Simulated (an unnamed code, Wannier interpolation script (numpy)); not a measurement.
# Berry curvature and Hall response of 1T VSSe monolayer, part 2 of 3

Aim: the intrinsic anomalous Hall and Nernst conductivities of 1T VSSe monolayer, and how far they are converged.

unnamed code; PBE with U = 1 eV on V, plane waves, spinors with spin–orbit coupling; Wannier interpolation.

So far. Step 4 (Self-consistent run): The run ends ferromagnetic, in the typed pattern. Step 5 (Topological invariants): The lowest 35 bands and the next ones touch, or come too close for this mesh to tell, so no index of the whole zone is read.

## Step 7: Interpolation on dense meshes

Level of this step: Wannier interpolation of PBE+U plane-wave DFT on spinors with spin-orbit coupling, norm-conserving fully relativistic potentials; rigid bands, intrinsic parts; majority spin along the axis (Wannier interpolation script (numpy)).

Now the model is summed over the zone. Several meshes show the convergence; the finer ones use the symmetry of the state to skip equivalent points.

A script picks the subspace from the projections, lowers the spread by a short descent, and takes spin and orbital operators from the orthonormalised projections. Pairs of states closer than 0.02 eV are damped in the spin and orbital sums (the key broadening serves the optics alone). Meshes are rounded to multiples of the Wannier mesh, and the results are averaged over the point group, which imposes its zeros and equalities. The tops of the windows are set anew from the energies on the Wannier mesh. The cell holds 16.1 Å along the normal, vacuum included. Logs give S/cm of that cell; tables and results give the sheet's conductance, and components with a current or field along the normal have no meaning. The axis is that of the majority spin, which the programs print as a positive magnetization.

Contents of berry.in:

```
seed = w
model = projections
fermi_energy = 0.72486
temperature = 100
threads = 4
electrons = 17
moments = 0.000 -0.000 1.066  -0.000 0.000 -0.025  -0.000 0.000 -0.103
meshes = 60 60 1  125 125 1  185 185 1
reduce_mesh = true
outer_window = -14.04 12.18
frozen_window = -14.04 3.72
subspace_iterations = 15
spread_steps = 150
start = atomic
broadening = 0.2
plane = -0.5 -0.5 -0.0  1 0 0  0 1 0
plane_points = 61
node_window = 0.2
node_mesh = 14
tight_binding_limit = true
bands_file = bands.tsv
path = 0 0 0  0.5 0 -0  0.33333333 0.33333333 0  0 0 0
check_window = 1.5
```

On the command line:

```bash
python berry.py berry.in
```

The log of the run:

```text
Wannier interpolation of Berry-phase quantities

 bands 68, functions 28, k-points 25 (5 5 1), neighbours 8
 states in the outer window: 44 to 49; frozen: 22 to 25
 subspace: Omega_I = 32.7321 A^2 after 15 iterations; least singular value of the projections 2.39e-01; spread descent 101 steps; share on the trial orbitals 0.9746
 total spread 40.5473 A^2
   n      centre (A)                     spread (A^2)
   1    0.0000    0.0000    7.4502     4.5326
   2    0.0000    0.0005    7.4454     4.6245
   3    0.0000   -0.0004    8.1259     0.9648
   4    0.0000   -0.0022    8.1338     1.2555
   5    0.0000   -0.0081    8.1027     0.8964
   6    0.0000   -0.0104    8.0955     0.9597
[...]
sums are averaged over 6 operations of the point group (3 with time reversal)
 Fermi level of the model for 17 electrons at 100 K: 0.8029 eV (+78 meV from the typed one)

 bands on the path within 1.5 eV of the Fermi level: miss against the run's own, r.m.s. 11.0 meV, largest 41 meV (548 levels)
 model ready after 4 s

 anomalous Hall conductivity at the Fermi level (S/cm)
   mesh            T = 0: yz          zx          xy    |  T: yz          zx          xy       seconds   points summed
   60   60    1          0.0         0.0        33.6  |         0.0         0.0        51.4       1.5      3600
  125  125    1          0.0         0.0        49.0  |         0.0         0.0        65.4       1.2      2925
  185  185    1          0.0         0.0        43.0  |         0.0         0.0        60.5       2.6      6175
 mesh 60 60 1: spin Hall z:xy x:yz y:zx      33.0      -1.5      -3.1; orbital    -906.6      41.6     900.0; Nernst   0.000   0.000   0.003
 mesh 125 125 1: spin Hall z:xy x:yz y:zx      32.8      -1.5      -3.3; orbital    -904.0      41.6     898.9; Nernst   0.000   0.000  -0.044
 mesh 185 185 1: spin Hall z:xy x:yz y:zx      33.4      -1.5      -3.0; orbital    -902.5      41.7     898.3; Nernst   0.000   0.000   0.014
 without the off-diagonal position elements, mesh 125 125 1, at T:         0.0         0.0        65.5
 largest part removed by the averaging on the shifted mesh 60 60 1 (noise of model and mesh): ahc 0, shc 19, ohc 6

 at the Fermi level, T = 100 K: states below 17.000, density of states 1.065 /eV a cell
 anomalous Nernst conductivity yz zx xy (A/(m K)):     0.000     0.000     0.014
 plasma energies xx yy zz (eV):    1.227    1.227    0.000
 spin moment of the model (muB):    0.000    0.000    1.005
 orbital moment about the atoms (muB):   0.0000   0.0000  -0.0184
 spin Hall conductivity ((hbar/e) S/cm); rows current, columns field
   x       -47.8        0.0        0.0
             0.0       47.8       -1.5
             0.0        3.0        0.0
   y         0.0       47.8        1.5
            47.8        0.0        0.0
            -3.0        0.0        0.0
   z         0.0       33.4        0.0
           -33.4        0.0        0.0
             0.0        0.0        0.0
 orbital (atom-centred) Hall conductivity ((hbar/e) S/cm); rows current, columns field
   x        31.8        0.0        0.0
             0.0      -31.8       41.7
             0.0     -898.3        0.0
   y         0.0      -31.8      -41.7
           -31.8        0.0        0.0
           898.3        0.0        0.0
   z         0.0     -902.5        0.0
           902.5        0.0        0.0
             0.0        0.0        0.0
 Berry curvature dipole D_ab:   0.0000   0.0026   0.0000  -0.0026   0.0000   0.0000   0.0000   0.0000   0.0000

[...]
curvature map on 61 x 61 points: largest |Omega| x y z (A^2)        4.9        3.6      148.1

 touching points of neighbouring bands within 0.2 eV: 0 found (0 s; the search isn't exhaustive)
    k (fractional)              lower band  E-EF (eV)  Chern number

 done after 12 s
```

It took 12 s on 4 threads of Arm Neoverse V1, shared host; peak memory 0.14 GiB; 31 s of CPU time.

Counting electrons on the dense mesh moves the Fermi energy by +78 meV from the typed one; the mesh and smearing of the self-consistent run and the miss of the model all enter. All sums of the script use the moved value.

The model follows the run's bands within 1.5 eV of the Fermi energy to 11 meV r.m.s. and 41 meV at worst, inside the 50 and 400 meV that were set as limits.

Wannier model against the run's bands. The electronic bands at the labelled points (eV, zero at the Fermi level of the self-consistent run; # counts the bands kept):

```csv
point,#10,#11,#12,#13,#14,#15,#16,#17
Γ,-0.93,-0.48,0.42,0.58,0.66,0.75,0.76,0.80
0.47 of the way,-1.66,-1.45,-0.92,-0.80,0.36,0.52,0.71,1.68
M,-2.53,-1.34,-1.21,-1.12,0.02,0.08,0.48,1.74
0.47 of the way,-2.61,-2.50,-2.48,-0.47,0.19,0.37,0.77,1.76
K,-2.94,-2.80,-2.75,-0.04,0.14,0.21,1.63,1.70
0.47 of the way,-2.17,-1.74,-1.63,-0.63,0.16,0.61,0.90,1.34
Γ,-0.93,-0.48,0.42,0.58,0.66,0.75,0.76,0.80
```

The same for DFT:

```csv
point,#10,#11,#12,#13,#14,#15,#16,#17
Γ,-0.93,-0.48,0.42,0.58,0.66,0.75,0.76,0.80
M,-2.49,-1.34,-1.21,-1.13,0.02,0.08,0.51,1.74
K,-2.95,-2.79,-2.79,-0.04,0.13,0.19,1.62,1.66
Γ,-0.93,-0.48,0.42,0.58,0.66,0.75,0.76,0.80
```

On the meshes from coarse to fine the Hall conductance at 100 K reads 0.213, 0.271 and 0.251 e²/h. The last step changes it by about 8 %.

On the meshes from coarse to fine the spin Hall component z:xy at 100 K reads 0.137, 0.136 and 0.138 (hbar/e) e²/h. The last step changes it by about 2 %, so at the Fermi energy the sum has settled for this model.

T = 100 K, mesh [185, 185, 1]. Anomalous Hall conductivity, xy against shift of the Fermi energy, zero at the neutral filling:

| shift of the Fermi energy (eV) | anomalous Hall conductivity, xy (e²/h) |
| --- | --- |
| -1.50 | -0.001 |
| -1.40 | 0.207 |
| -1.35 | 2.59 |
| -1.25 | -0.18 |
| -1.20 | 0.219 |
| -1.10 | 0.4 |
| -1.00 | 0.284 |
| -0.95 | 0.3 |
| -0.85 | 0.383 |
| -0.75 | 0.616 |
| -0.70 | -1.29 |
| -0.60 | 0.21 |
| -0.55 | 0.235 |
| -0.45 | 0.256 |
| -0.35 | 0.275 |
| -0.30 | 0.284 |
| -0.20 | 0.293 |
| -0.10 | 0.277 |
| -0.05 | 0.285 |
| 0.00 | 0.251 |
| 0.05 | 0.258 |
| 0.10 | 0.574 |
| 0.20 | 1.36 |
| 0.30 | 0.783 |
| 0.35 | -0.045 |
| 0.45 | -0.584 |
| 0.55 | -0.555 |
| 0.60 | -0.329 |
| 0.70 | -0.637 |
| 0.75 | 0.015 |
| 0.85 | 0.556 |
| 0.95 | -0.114 |
| 1.00 | -0.186 |
| 1.10 | -0.2 |
| 1.20 | -0.294 |
| 1.25 | -0.444 |
| 1.35 | -0.438 |
| 1.40 | -0.486 |
| 1.50 | -0.3 |

T = 100 K, mesh [185, 185, 1]. Table of spin Hall conductivity, z:xy by shift of the Fermi energy, zero at the neutral filling:

shift of the Fermi energy (eV), spin Hall conductivity, z:xy ((hbar/e) e²/h) and a bar from the least value:
```
    -1.50      0.047 ######################
    -1.40     -0.065 ###################
    -1.30     -0.168 ################
    -1.20      0.002 #####################
    -1.10     -0.023 ####################
    -1.00      0.019 #####################
    -0.90      0.057 ######################
    -0.80      0.099 ########################
    -0.65      0.048 ######################
    -0.55      0.063 #######################
    -0.45      0.071 #######################
    -0.35      0.082 #######################
    -0.25      0.101 ########################
    -0.15      0.125 ########################
    -0.05      0.141 #########################
     0.00      0.138 #########################
     0.05      0.139 #########################
     0.15     -0.746 
     0.25     -0.189 ################
     0.35      0.098 ########################
     0.45      0.310 ##############################
     0.55      0.269 ############################
     0.65      0.268 ############################
     0.80      0.327 ##############################
     0.90      0.069 #######################
     1.00     -0.091 ##################
     1.10     -0.097 ##################
     1.20     -0.143 #################
     1.30     -0.209 ###############
     1.40     -0.228 ##############
     1.50     -0.173 ################
```

The orbital current is built from atom-centred L of all projected shells; its size, and at times its sign, hang on that choice and on the model.

T = 100 K, mesh [185, 185, 1]. Orbital Hall conductivity, z:xy against shift of the Fermi energy, zero at the neutral filling:

```csv
shift of the Fermi energy (eV),"orbital Hall conductivity, z:xy ((hbar/e) e²/h)"
-1.50,4.59
-1.40,2.95
-1.35,3.32
-1.25,2.20
-1.20,1.69
-1.10,0.66
-1.00,0.4
-0.95,0.305
-0.85,0.117
-0.75,-0.15
-0.70,-0.291
-0.60,-0.456
-0.55,-0.592
-0.45,-0.956
-0.35,-1.42
-0.30,-1.70
-0.20,-2.56
-0.10,-3.74
-0.05,-3.77
0.00,-3.74
0.05,-3.53
0.10,-2.66
0.20,-0.807
0.30,0.119
0.35,0.769
0.45,1.07
0.55,0.689
0.60,0.48
0.70,-0.302
0.75,-0.876
0.85,-0.898
0.95,-1.30
1.00,-1.42
1.10,-1.62
1.20,-1.77
1.25,-1.74
1.35,-1.63
1.40,-1.59
1.50,-0.748
```

Sign(Ω) log10(1 + |Ω|/Å²), Ω along z of the filled states over k along [1.0, 0.0, 0.0] and k along [0.0, 1.0, 0.0].

Values, 12 rows by 16 columns, each cell a mean:
```
 0.01 -0.19 -0.20  0.02  0.16 -0.15 -0.24 -0.22  0.25  0.22 -0.03 -0.59 -0.79 -0.34  0.05  0.16
 0.06 -0.14 -0.12 -0.17 -0.22 -0.21 -0.10  0.01 -0.12  0.16 -0.03 -0.60 -1.04 -0.90 -0.52 -0.06
-0.12  0.11 -0.11 -0.09 -0.13 -0.32 -0.20  0.00 -0.15  0.04  0.10 -0.53 -1.05 -1.00 -1.02 -0.66
-0.28  0.17  0.27  0.13  0.06  0.08  0.04  0.13 -0.04  0.14  0.27  0.00 -0.42 -0.56 -0.57 -0.55
 0.11  0.18  0.25  0.35  0.18  0.16  0.33  0.23  0.13  0.14  0.36  0.26  0.16  0.10  0.05  0.05
 0.12 -0.17 -0.15 -0.04  0.06  0.14 -0.33 -0.62 -0.51  0.09  0.08  0.01 -0.05  0.00  0.10  0.34
-0.41 -0.21 -0.11 -0.04 -0.02  0.14  0.26 -0.46 -0.68 -0.33  0.24  0.05 -0.03  0.06  0.08 -0.20
-0.16 -0.15 -0.18 -0.20 -0.27 -0.33 -0.01  0.29  0.11  0.19  0.22 -0.06 -0.34 -0.27 -0.22 -0.20
 0.49  0.54  0.52  0.37 -0.04 -0.27 -0.17  0.10  0.05  0.11  0.10  0.02 -0.16 -0.28 -0.20  0.20
 0.61  1.07  1.20  1.11  0.49 -0.16 -0.11  0.05 -0.09  0.17  0.33  0.09 -0.02  0.02 -0.17  0.05
-0.04  0.49  1.01  1.16  0.58 -0.06 -0.24 -0.02 -0.14  0.04  0.20  0.21  0.13  0.00  0.03 -0.17
-0.26 -0.15  0.27  0.77  0.55 -0.07 -0.31 -0.41  0.10  0.16  0.08 -0.23 -0.07  0.12  0.08 -0.04
```
Columns: k along [1.0, 0.0, 0.0] from -0.5 to 0.5; rows upwards: k along [0.0, 1.0, 0.0] from -0.5 to 0.5.

## Step 8: A second gauge

The Hall conductivity doesn't hang on the choice of functions if both span the same states, so a second set is a check.

Contents of berry.in:

```
seed = w
model = tb_file
fermi_energy = 0.72486
temperature = 100
threads = 4
electrons = 17
moments = 0.000 -0.000 1.066  -0.000 0.000 -0.025  -0.000 0.000 -0.103
meshes = 60 60 1  125 125 1
all_quantities = false
reduce_mesh = true
bands_file = bands.tsv
path = 0 0 0  0.5 0 -0  0.33333333 0.33333333 0  0 0 0
check_window = 1.5
```

On the command line:

```bash
python berry.py berry.in
```

The log of the run:

```text
Wannier interpolation of Berry-phase quantities

 model read from w_tb: 28 functions, 55 lattice vectors, mesh 5 5 1
 total spread 35.3653 A^2
   n      centre (A)                     spread (A^2)
   1    1.6344   -0.9436    7.6271     2.8022
   2   -1.6344   -0.9436    7.6093     2.8885
   3    0.0009   -0.0001    8.1076     0.9275
   4    0.0632    0.0374    8.1219     0.9953
   5   -0.0012   -0.0006    8.1072     0.9287
   6    0.0018   -0.0009    8.1070     0.9509
[...]
sums are averaged over 6 operations of the point group (3 with time reversal)
 Fermi level of the model for 17 electrons at 100 K: 0.7955 eV (+71 meV from the typed one)

 bands on the path within 1.5 eV of the Fermi level: miss against the run's own, r.m.s. 14.9 meV, largest 50 meV (548 levels)
 model ready after 1 s

 anomalous Hall conductivity at the Fermi level (S/cm)
   mesh            T = 0: yz          zx          xy    |  T: yz          zx          xy       seconds   points summed
   60   60    1          0.0         0.0        43.2  |         0.0         0.0        47.8       0.6      3600
  125  125    1          0.0         0.0        54.7  |         0.0         0.0        55.3       0.5      2925
 largest part removed by the averaging on the shifted mesh 60 60 1 (noise of model and mesh): ahc 0

 at the Fermi level, T = 100 K: states below 17.002, density of states 1.136 /eV a cell
 anomalous Nernst conductivity yz zx xy (A/(m K)):     0.000     0.000     0.071

[...]
done after 2 s
```

Elapsed: 2.1 s, on 4 threads; peak memory 0.1 GiB.

Numbers from this step:

- miss along the path near the Fermi energy, r.m.s.: 0.01485 eV
- total spread: 35.37 Å²

On the same mesh the Hall value goes from 0.271 to 0.229 e²/h, a change of 15 %, so this choice matters. The Nernst value goes from -0.071 to 0.11 nA/K.

(Continued in part 3 of 3.)

[Logs and program files are shortened in this print: banners, set-up blocks, solver, clock and traceback lines can be left out without a mark of their own.]

[Logs are printed without paths, hosts, clocks, repeated set-up lines and the standing remarks that a program may print on its own settings, such as how far it seeks lower states.]

[Hosts, paths, dates, database ids (printed as entryN), source tags and the programs' standing remarks are cut or masked in the printed files.]

[Where a cell is said to come from a database of computed structures, the database is the Materials Project.]

[Lattice constants of own cells that a recipe calls measured were typed without a cited source.]
